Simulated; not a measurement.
# Scatterers in a Nb chain started as a zigzag, part 2 of 3

Which defect blocks the current most, and in which spin?

DFT RPBE, plane waves, PAW; relaxation of a chain's period (the session's first sound run).

So far. Step 2 (The relaxed wire): The cell's length comes to 2.854 Å with no moment. That is -48 % against the start, more than a small adjustment.

**3. The perfect wire**

This step: DFT RPBE, plane waves, PAW; channels and complex bands of a perfect chain.

At the relaxed period the Bloch states of the perfect chain are found at each energy: those that move forward count the open channels, and those that decay describe how a disturbance dies away inside the wire itself. An energy step of 0.035 eV is under the 0.039 eV that the program asks for its thermal average at 300 K.

Contents of input.yaml:

```yaml
crystal:
  lattice:
    - [9.0, 0.0, 0.0]
    - [0.0, 7.5, 0.0]
    - [0.0, 0.0, 2.8537475133]
  atoms:
    - { symbol: Nb, position: [0.391726499, 0.5, 0.0] }
    - { symbol: Nb, position: [0.608273501, 0.5, 0.5] }
kpoints:
  mp_grid: { grid: [1, 1, 29] }
scf:
  occupations: { method: fermi_dirac, width: 0.05 }
hamiltonian:
  xc: rpbe
output:
  transmission:
    e_range: [-2, 2]
    de: 0.035
    kmesh: [1, 1]
    reduced_basis: true
    leads: [[0, 0]]
```

The run is started by

```bash
dft run input.yaml --threads 4 --pin off --max-ram 8192MiB --backend cpu --events-out ev --progress --plain --runs-dir out
```

Numbers of over 12 decimals in the logs are rounded to 6 here.

The program printed:

```text
[...]
Crystal: 2 atoms, lattice volume = 192.628 Å³
Basis set: ecut = 420 eV, 3771 PW (Γ)
Bands: 17, of which v1, the nominal top of the filled ones, is band 13 counted from 1 (12 counted from 0)
Symmetry: 8 space group operations
[...]
k-points: 15 of 29
[...]
SCF iter   1: F=—  HF=-9113.164378 eV  |F-HF|=—  |Δ(HF+E_count)|=         —  Δρ=6.91e-3  dr2=1.13e-1  ethr=1.77e-3  ⟨swp⟩=5.4  Hψ=1232  notcnv=0
[...]
SCF iter   8: F=-9113.154491 eV  HF=-9113.154491 eV  |F-HF|=3.71e-9  |Δ(HF+E_count)|=   1.23e-8  Δρ=1.46e-6  dr2=1.10e-8  ethr=3.85e-10  ⟨swp⟩=2.9  Hψ=716  notcnv=0
SCF 1 converged in 8 iterations: F = -9113.154491 eV  dr2 = 1.10e-8
[...]
transmission: 4 of 24 steps passed
transmission: 8 of 24 steps passed
[...]
transmission: 24 of 24 steps passed
SCF converged after 8 iterations
Free energy (F): -9113.154491 eV
[...]
Internal energy: -9113.140593 eV  (E = F + TS)
E sigma→0 (E₀):  -9113.147542 eV
Entropy (-TS):   -0.013898 eV (-6.949 meV/atom)
Fermi energy:    0.845838 eV
[...]
--- Band table (eV; the first three rows and the last of 15) ---
  k-point 0: bands = [... 9 lower, -2.2277, -0.6249, -0.3327, 0.8466, 0.9564, 1.5550, 1.9886, 2.2432]
  k-point 1: bands = [... 9 lower, -2.1850, -0.6217, -0.3149, 0.6203, 1.1646, 1.5807, 1.9026, 2.2297]
  k-point 2: bands = [... 9 lower, -2.0590, -0.6133, -0.2621, 0.3419, 1.3922, 1.6582, 1.6910, 2.1901]
  k-point 14: bands = [... 9 lower, -1.0940, -1.0515, -0.8782, 2.0827, 2.2789, 2.6824, 2.7250, 2.9750]
--- Transmission ---
  basis      : 595 plane waves across, 4 finite elements along
  points     : 1, standing for a mesh of 1 x 1
  filling    : by the input's occupations and mesh, since the crystals that have channels conduct as metals do. If one of these is a semiconductor, that mesh has misplaced its level
  energies   : 115 from -2.000000 to 1.990000 eV about the Fermi level, 0.035000 eV apart; the leads are filled to 0.000000 eV, and channels, transmission and decay are at -0.005000 eV
  crystal 0  : Nb2, at the sites [0, 0], period 2.8537 Å: whole cells are its period
    offset         : up to 0.0000 Å between an atom of the period and one for which it stands
    filled         : 6.7 meV under the level at which it is neutral
    channels       : 4.000000e0 a spin
    conductance    : 4.0405e14 S/m² at 300 K; may be off by some 0.0 % by where its bands' edges are placed, 1.7 % from the distance to neutral
```

Wall time 19 s (4 threads of AMD EPYC 9R14 (Zen 4), shared host); peak memory 0.8 GiB; 67 s of CPU time.

Numbers from this step:

- energy at zero smearing: -9113.1475 eV
- channels at the energy nearest the Fermi level, one spin: 4
- conductance of the lead as this run defines it: 3.520 G₀
- band gap: 0 eV

Table of open channels of the lead, one spin by energy, zero at the Fermi level:

| energy (eV) | open channels of the lead, one spin |
| --- | --- |
| -2.000 | 2 |
| -1.895 | 4 |
| -1.790 | 4 |
| -1.685 | 4 |
| -1.615 | 4 |
| -1.510 | 4 |
| -1.405 | 3 |
| -1.300 | 5 |
| -1.195 | 5 |
| -1.090 | 6 |
| -0.985 | 6 |
| -0.915 | 6 |
| -0.810 | 6 |
| -0.705 | 6 |
| -0.600 | 4 |
| -0.495 | 4 |
| -0.390 | 4 |
| -0.285 | 4 |
| -0.215 | 4 |
| -0.110 | 4 |
| -0.005 | 4 |
| 0.100 | 3 |
| 0.205 | 4 |
| 0.310 | 4 |
| 0.415 | 4 |
| 0.485 | 4 |
| 0.590 | 4 |
| 0.695 | 4 |
| 0.800 | 5 |
| 0.905 | 7 |
| 1.010 | 7 |
| 1.115 | 9 |
| 1.185 | 8 |
| 1.290 | 8 |
| 1.395 | 8 |
| 1.500 | 7 |
| 1.605 | 4 |
| 1.710 | 6 |
| 1.815 | 8 |
| 1.885 | 4 |

The slowest values at each energy, most degenerate partners merged, listed up to 1.5 1/Å. Table of Im kz of the slowest decaying states by energy, zero at the Fermi level:

| energy (eV) | decay 1 (Å⁻¹) | decay 2 (Å⁻¹) | decay 3 (Å⁻¹) | decay 4 (Å⁻¹) |
| --- | --- | --- | --- | --- |
| -2.0000 | 0.0367 | 0.103 | 0.504 | 0.606 |
| -1.7550 | 0.0904 | 0.425 | 0.489 | 0.792 |
| -1.5100 | 0.0706 | 0.233 | 0.324 | 0.748 |
| -1.2650 | 0.167 | 0.289 | 0.702 | 0.853 |
| -0.9850 | 0.369 | 0.647 | 0.803 | 1.05 |
| -0.7400 | 0.395 | 0.595 | 0.757 | 1.01 |
| -0.4950 | 0.0608 | 0.403 | 0.539 | 0.707 |
| -0.2500 | 0.0833 | 0.398 | 0.478 | 0.653 |
| -0.0050 | 0.128 | 0.383 | 0.409 | 0.594 |
| 0.2400 | 0.137 | 0.329 | 0.357 | 0.529 |
| 0.4850 | 0.124 | 0.226 | 0.318 | 0.457 |
| 0.7650 | 0.0758 | 0.248 | 0.371 | 0.768 |
| 1.0100 | 0.123 | 0.296 | 0.717 | 0.815 |
| 1.2550 | 0.0797 | 0.219 | 0.658 | 0.772 |
| 1.5000 | 0.110 | 0.123 | 0.207 | 0.582 |
| 1.7450 | 0.0663 | 0.123 | 0.435 | 0.674 |

By hand: the program gives 4.0405 × 10^14 S/m² over the cell's cross-section of 67.50 Å² = 6.750 × 10^-19 m², so one cell conducts 2.727 × 10^-4 S. Divided by G0 = 2e²/h = 7.748 × 10^-5 S this is 3.52 G0, a resistance of 3.67 kΩ.

At the computed energy nearest the Fermi level there are 4 channels a spin, and the thermal average gives 3.52 G₀.

**4. Relaxation of the scattering region**

This step: DFT RPBE, plane waves, PAW; relaxation of a junction in a chain, ends held.

System of this step: Nb chain started as a zigzag, CN placed at the side, top site. The cell holds 14 atoms: 12 Nb, 1 C and 1 N. Cell: a = 9.000 Å, b = 7.500 Å, c = 17.122 Å, α = 90.0°, β = 90.0°, γ = 90.0°. Regions: held atoms, 12 atoms (12 Nb); free atoms, 2 atoms (1 C and 1 N). Vacuum lies along a and b. The structure's axis is c.

2 atoms at the defect are free to relax, while 12 stay where the perfect chain has them, so that the ends still repeat as a lead.

Contents of input.yaml:

```yaml
crystal:
  lattice:
    - [9.0, 0.0, 0.0]
    - [0.0, 7.5, 0.0]
    - [0.0, 0.0, 17.1224850797]
  atoms:
    - { symbol: Nb, position: [0.391726499, 0.5, 0.0] }
    - { symbol: Nb, position: [0.608273501, 0.5, 0.083333333] }
    - { symbol: Nb, position: [0.391726499, 0.5, 0.166666667] }
    - { symbol: Nb, position: [0.608273501, 0.5, 0.25] }
    - { symbol: Nb, position: [0.391726499, 0.5, 0.333333333] }
    - { symbol: Nb, position: [0.608273501, 0.5, 0.416666667] }
    - { symbol: Nb, position: [0.391726499, 0.5, 0.5] }
    - { symbol: Nb, position: [0.608273501, 0.5, 0.583333333] }
    - { symbol: Nb, position: [0.391726499, 0.5, 0.666666667] }
    - { symbol: Nb, position: [0.608273501, 0.5, 0.75] }
    - { symbol: Nb, position: [0.391726499, 0.5, 0.833333333] }
    - { symbol: Nb, position: [0.608273501, 0.5, 0.916666667] }
    - { symbol: C, position: [0.391726499, 0.8104, 0.5] }
    - { symbol: "N", position: [0.391726499, 0.9664, 0.5], spin: 0.3 }
magnetization:
  spin_polarized: true
kpoints:
  mp_grid: { grid: [1, 1, 4] }
scf:
  occupations: { method: fermi_dirac, width: 0.05 }
hamiltonian:
  xc: rpbe
relax:
  constraints: [{ sites: [0, 1, 2, 3, 4, 5, 6, 7, 8, 9, 10, 11] }]
  f_tol: 0.03
  max_steps: 40
```

The program printed:

```text
[...]
Crystal: 14 atoms, lattice volume = 1155.768 Å³
Basis set: ecut = 420 eV, 22619 PW (Γ), exchange–correlation on 128×108×240 points (8 copies of the dense FFT grid, shifted against one another)
Bands: 100, of which v1, the nominal top of the filled ones, is band 83 counted from 1 (82 counted from 0)
Symmetry: 2 space group operations
[...]
k-points: 3 of 4
[...]
Starting moments: Σ|m| = 0.3 μB on 1 of 14 sites
[...]
SCF iter   1: F=—  HF=-55327.178069 eV  |F-HF|=—  |Δ(HF+E_count)|=         —  Δρ=2.32e-2 (↑2.24e-2 ↓2.32e-2)  dr2=5.92e1  dr2_m=3.36e-2  M=0.023 μB ∫|m|=0.091 μB  β_m=0.30  ethr=3.10e-3  ⟨swp⟩=8.2  Hψ=2499  notcnv=0
[...]
SCF iter  26: F=-55316.548557 eV  HF=-55316.548557 eV  |F-HF|=3.77e-8  |Δ(HF+E_count)|=   6.56e-7  Δρ=1.97e-6 (↑1.97e-6 ↓1.67e-6)  dr2=4.35e-8  dr2_m=3.10e-8  M=0.896 μB ∫|m|=1.668 μB  ethr=1.24e-10  ⟨swp⟩=1.0  Hψ=1912  notcnv=0
at 8 of the mixer's solves, the last at iteration 19, it left a direction of its history that read negative out of its fit and stepped the other way along it
SCF 1 converged in 26 iterations: F = -55316.548557 eV  dr2 = 4.35e-8
[...]
relax step   1: F+E_penalty+E_count = -55316.54855706 eV  Δ(F+E_penalty+E_count) = +0.000e0 eV  max|allowed force component| = 2.447e0 eV/Å  Δτ_max = 0.0000 Å  (26 SCF iters, dr2 threshold 2.25e-5 eV, accepted)
[...]
SCF iter  10: F=-55316.660537 eV  HF=-55316.660537 eV  |F-HF|=2.53e-9  |Δ(HF+E_count)|=   1.52e-6  Δρ=3.21e-6 (↑3.21e-6 ↓2.64e-6)  dr2=1.69e-7  dr2_m=7.38e-8  M=0.860 μB ∫|m|=1.599 μB  ethr=1.52e-10  ⟨swp⟩=1.0  Hψ=1910  notcnv=0
SCF 2 converged in 10 iterations: F = -55316.660537 eV  dr2 = 1.69e-7
relax step   2: F+E_penalty+E_count = -55316.66053749 eV  Δ(F+E_penalty+E_count) = -1.120e-1 eV  max|allowed force component| = 1.648e-1 eV/Å  Δτ_max = 0.1925 Å  (10 SCF iters, dr2 threshold 1.00e-4 eV, accepted)
[...]
SCF iter  16: F=-55316.681977 eV  HF=-55316.681977 eV  |F-HF|=1.09e-8  |Δ(HF+E_count)|=   2.24e-8  Δρ=5.60e-7 (↑5.60e-7 ↓3.05e-7)  dr2=1.42e-8  dr2_m=1.19e-9  M=0.751 μB ∫|m|=1.383 μB  ethr=6.94e-12  ⟨swp⟩=1.0  Hψ=1907  notcnv=0
SCF 3 converged in 16 iterations: F = -55316.681977 eV  dr2 = 1.42e-8
relax step   3: F+E_penalty+E_count = -55316.68197732 eV  Δ(F+E_penalty+E_count) = -2.144e-2 eV  max|allowed force component| = 4.920e-1 eV/Å  Δτ_max = 0.1941 Å  (16 SCF iters, dr2 threshold 1.70e-6 eV, accepted)
[... from here on, the SCF cycles and remarks between the steps are left out ...]
relax step   4: F+E_penalty+E_count = -55316.70037203 eV  Δ(F+E_penalty+E_count) = -1.839e-2 eV  max|allowed force component| = 3.441e-1 eV/Å  Δτ_max = 0.1981 Å  (18 SCF iters, dr2 threshold 1.51e-5 eV, accepted)
relax step   5: F+E_penalty+E_count = -55316.71475401 eV  Δ(F+E_penalty+E_count) = -1.438e-2 eV  max|allowed force component| = 6.367e-2 eV/Å  Δτ_max = 0.1902 Å  (13 SCF iters, dr2 threshold 5.79e-5 eV, accepted)
relax step   6: F+E_penalty+E_count = -55316.72057984 eV  Δ(F+E_penalty+E_count) = -5.826e-3 eV  max|allowed force component| = 4.084e-2 eV/Å  Δτ_max = 0.1571 Å  (13 SCF iters, accepted)
relax step   7: F+E_penalty+E_count = -55316.72505160 eV  Δ(F+E_penalty+E_count) = -4.472e-3 eV  max|allowed force component| = 2.207e-1 eV/Å  Δτ_max = 0.1983 Å  (12 SCF iters, accepted)
relax step   8: F+E_penalty+E_count = -55316.72697302 eV  Δ(F+E_penalty+E_count) = -1.921e-3 eV  max|allowed force component| = 3.680e-1 eV/Å  Δτ_max = 0.1952 Å  (8 SCF iters, dr2 threshold 2.00e-5 eV, accepted)
relax step   9: F+E_penalty+E_count = -55316.72834829 eV  Δ(F+E_penalty+E_count) = -1.375e-3 eV  max|allowed force component| = 1.997e-1 eV/Å  Δτ_max = 0.0893 Å  (7 SCF iters, dr2 threshold 1.00e-4 eV, accepted)
relax step  10: F+E_penalty+E_count = -55316.72927220 eV  Δ(F+E_penalty+E_count) = -9.239e-4 eV  max|allowed force component| = 8.418e-2 eV/Å  Δτ_max = 0.1059 Å  (8 SCF iters, dr2 threshold 1.18e-5 eV, accepted)
relax step  11: F+E_penalty+E_count = -55316.72982986 eV  Δ(F+E_penalty+E_count) = -5.577e-4 eV  max|allowed force component| = 1.978e-1 eV/Å  Δτ_max = 0.1565 Å  (9 SCF iters, dr2 threshold 1.26e-6 eV, accepted)
relax step  12: F+E_penalty+E_count = -55316.73017013 eV  Δ(F+E_penalty+E_count) = -3.403e-4 eV  max|allowed force component| = 1.135e-1 eV/Å  Δτ_max = 0.0439 Å  (7 SCF iters, dr2 threshold 6.95e-6 eV, accepted)
relax step  13: F+E_penalty+E_count = -55316.73045009 eV  Δ(F+E_penalty+E_count) = -2.800e-4 eV  max|allowed force component| = 4.634e-2 eV/Å  Δτ_max = 0.0726 Å  (8 SCF iters, dr2 threshold 4.25e-6 eV, accepted)
relax step  14: F+E_penalty+E_count = -55316.73056495 eV  Δ(F+E_penalty+E_count) = -1.149e-4 eV  max|allowed force component| = 4.463e-2 eV/Å  Δτ_max = 0.0670 Å  (9 SCF iters, accepted)
SCF iter   1: F=—  HF=-55316.735777 eV  |F-HF|=—  |Δ(HF+E_count)|=         —  Δρ=8.86e-4 (↑7.54e-4 ↓8.86e-4)  dr2=1.65e-2  dr2_m=1.98e-4  M=-0.000 μB ∫|m|=0.005 μB  β_m=0.65  ethr=1.00e-4  ⟨swp⟩=3.5  Hψ=1090  notcnv=0
[...]
SCF iter  21: F=-55316.730615 eV  HF=-55316.730615 eV  |F-HF|=8.59e-10  |Δ(HF+E_count)|=  9.46e-11  Δρ=1.79e-7 (↑1.79e-7 ↓1.45e-7)  dr2=1.17e-9  dr2_m=8.98e-11  M=0.000 μB ∫|m|=0.000 μB  ethr=1.00e-12  ⟨swp⟩=1.0  Hψ=1423  notcnv=0
[...]
SCF 15 converged in 21 iterations: F = -55316.730615 eV  dr2 = 1.17e-9
relax step  15: F+E_penalty+E_count = -55316.73061481 eV  Δ(F+E_penalty+E_count) = -4.985e-5 eV  max|allowed force component| = 7.658e-3 eV/Å  Δτ_max = 0.0427 Å  (21 SCF iters, accepted)
SCF converged after 21 iterations
Magnetization: 0.0000 μB (82.5000 up, 82.5000 down)
Absolute magnetization: 0.0001 μB (∫|ρ↑−ρ↓|, with the PAW one-centre terms)
[...]
Per-site moments (μB) at R_I (Å): [(-5.007380117108627e-6, 0.996362), (2.920535264495892e-6, 0.996362), (9.869946895029584e-7, 0.996362), (-3.5859060660153796e-6, 0.996362), (1.2767409935887727e-6, 0.996362), (3.288763379314729e-6, 0.996362), (-3.713347041621309e-6, 0.914075), (3.2887633793085622e-6, 0.996362), (1.2767409936319367e-6, 0.996362), (-3.585906066081428e-6, 0.996362), (9.869946894807525e-7, 0.996362), (2.9205352645207354e-6, 0.996362), (5.140157732659445e-7, 0.487070), (-6.632312426141821e-7, 0.487070)]
Free energy (F): -55316.730615 eV
[...]
Internal energy: -55316.633050 eV  (E = F + TS)
E sigma→0 (E₀):  -55316.681832 eV
Entropy (-TS):   -0.097565 eV (-6.969 meV/atom)
Fermi energy:    0.797933 eV
[...]
--- Forces (eV/Å), atoms counted from 1 ---
  atom   1  Nb    -0.00645804    -0.00021518     0.00000000
  atom   2  Nb    -0.06032002     0.01902640     0.02715394
  atom   3  Nb     0.09207567    -0.04540865     0.01282578
  atom   4  Nb     0.04579304     0.02003524     0.04901030
  atom   5  Nb     0.00732890     0.09152443     0.18168949
  atom   6  Nb     0.59290072     0.01549097    -0.48734244
  atom   7  Nb    -1.34946099    -0.20030401     0.00000000
  atom   8  Nb     0.59290072     0.01549097     0.48734244
  atom   9  Nb     0.00732890     0.09152443    -0.18168949
  atom  10  Nb     0.04579304     0.02003524    -0.04901030
  atom  11  Nb     0.09207567    -0.04540865    -0.01282578
  atom  12  Nb    -0.06032002     0.01902640    -0.02715394
  atom  13  C     -0.00376195     0.00684851     0.00000000
  atom  14  N      0.00412693    -0.00765827    -0.00000000
  max |Σ_I F_I| component: 7.83e-6 eV/Å
--- Relaxed structure (15 steps of the walk, 15 accepted, 0 SCFs on fresh bases) ---
  F+E_penalty+E_count = -55316.73061481 eV   max|allowed force component| = 7.658e-3 eV/Å
  atoms:
    - { symbol: Nb, position: [0.391726499, 0.500000, 0.0] }
    - { symbol: Nb, position: [0.608274, 0.500000, 0.083333] }
    - { symbol: Nb, position: [0.391726499, 0.500000, 0.166667] }
    - { symbol: Nb, position: [0.608274, 0.500000, 0.250000] }
    - { symbol: Nb, position: [0.391726499, 0.500000, 0.333333] }
    - { symbol: Nb, position: [0.608274, 0.500000, 0.416667] }
    - { symbol: Nb, position: [0.391726499, 0.500000, 0.500000] }
    - { symbol: Nb, position: [0.608274, 0.500000, 0.583333] }
    - { symbol: Nb, position: [0.391726499, 0.500000, 0.666667] }
    - { symbol: Nb, position: [0.608274, 0.500000, 0.750000] }
    - { symbol: Nb, position: [0.391726499, 0.500000, 0.833333] }
    - { symbol: Nb, position: [0.608274, 0.500000, 0.916667] }
    - { symbol: C, position: [0.269376, 0.756397, 0.500000] }
    - { symbol: N, position: [0.195865, 0.886800, 0.500000] }
```

Run time: 3.8 min. Hardware: 4 threads; peak memory 2.3 GiB.

Relaxation path:

| step | energy less that of the first step (eV) | largest force component (eV/Å) |
| --- | --- | --- |
| 1 | 0.0000 | 2.4469 |
| 2 | -0.1120 | 0.1648 |
| 3 | -0.1334 | 0.4920 |
| 4 | -0.1518 | 0.3441 |
| 5 | -0.1662 | 0.0637 |
| 6 | -0.1720 | 0.0408 |
| 7 | -0.1765 | 0.2207 |
| 8 | -0.1784 | 0.3680 |
| 9 | -0.1798 | 0.1997 |
| 10 | -0.1807 | 0.0842 |
| 11 | -0.1813 | 0.1978 |
| 12 | -0.1816 | 0.1135 |
| 13 | -0.1819 | 0.0463 |
| 14 | -0.1820 | 0.0446 |
| 15 | -0.1821 | 0.0077 |

Forces are held to the 2 operations that the run works with; a distortion that breaks them can't arise in this run.

The atoms that moved most (Å):

| atom | dx | dy | dz | length |
| --- | --- | --- | --- | --- |
| N14 | -1.763 | -0.597 | 0.000 | 1.861 |
| C13 | -1.101 | -0.405 | 0.000 | 1.173 |

The relaxed structure:

```
Nb C N
1.0
     9.00000    0.00000    0.00000
     0.00000    7.50000    0.00000
     0.00000    0.00000   17.12249
Nb C N
12 1 1
Direct
  0.39173 0.50000 0.00000
  0.60827 0.50000 0.08333
  0.39173 0.50000 0.16667
  0.60827 0.50000 0.25000
  0.39173 0.50000 0.33333
  0.60827 0.50000 0.41667
  0.39173 0.50000 0.50000
  0.60827 0.50000 0.58333
  0.39173 0.50000 0.66667
  0.60827 0.50000 0.75000
  0.39173 0.50000 0.83333
  0.60827 0.50000 0.91667
  0.26938 0.75640 0.50000
  0.19587 0.88680 0.50000
```

This step gave:

```yaml
energy_at_zero_smearing: -55316.6818 eV
```

The largest force component on a free atom ends at 0.008 eV/Å, under the limit of 0.03. C ends nearest to N at 1.18 Å and Nb at 2.22 Å.

(Continued in part 3 of 3.)

[Logs are printed without paths, hosts, clocks, repeated set-up lines and the standing remarks that a program may print on its own settings, such as how far it seeks lower states.]

[Hosts, paths, dates, database ids (printed as entryN), source tags and the programs' standing remarks are cut or masked in the printed files.]
